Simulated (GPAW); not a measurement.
Computed results, one entry a study.

```
! title: Screening of a field by 2H-WSSe monolayer
! method: GPAW, PAW setups; slab in vacuum (and 2 further levels or steps)
! program: GPAW 26.7.0
! settings of one run: mode pw, cutoff 400 eV, PBE, k mesh (12, 12), fermi-dirac smearing, smearing width 0.05 eV, nbands 160, dipole on, probe 5.8 Å, vac 8 Å
! cost: 9 runs, 18 min in all on 1 thread of Arm Neoverse V1, shared host (the runs of this entry)
! notes: The levels nearest the Fermi level on the mesh lie 1.70 eV apart, so the slab is gapped there: the smearing puts the Fermi level inside the gap, and from either face the ionisation energy is the work function plus 0.85 eV. Both are Kohn-Sham levels on the mesh, and semilocal gaps are too small, so the affinity tends to come out too large and the ionisation energy too small. The relaxation of atoms and cell ran in a fully periodic cell without the dipole layer, so the atoms of this polar layer felt a small spurious field. The layer’s cell and atoms come from the relaxation; spin-orbit coupling and temperature are left out.
! work function, upper and lower face (Fermi level placed in the gap by the smearing): 4.944 and 4.213 eV
! ionisation energy from the upper face (highest filled level on the mesh): 5.80 eV
! electron affinity from the upper face (lowest empty Kohn-Sham level on the mesh): 4.10 eV
! dipole along the normal: -0.0369 e Å
! induced dipole per field: 0.270 e Å per V/Å
! out-of-plane polarisability per area, α/(ε0 A): 5.34 Å
CELL_PARAMETERS angstrom
3.25156 0.00000 0.00000
-1.62578 2.81593 0.00000
0.00000 0.00000 19.25150
ATOMIC_POSITIONS crystal
Se 0.33333 0.66667 0.41555
W 0.00000 0.00000 0.50456
S 0.33333 0.66667 0.58445
```

[Logs are printed without paths, hosts, clocks, repeated set-up lines and the standing remarks that a program may print on its own settings, such as how far it seeks lower states.]

[Hosts, paths, dates, database ids (printed as entryN), source tags and the programs' standing remarks are cut or masked in the printed files.]
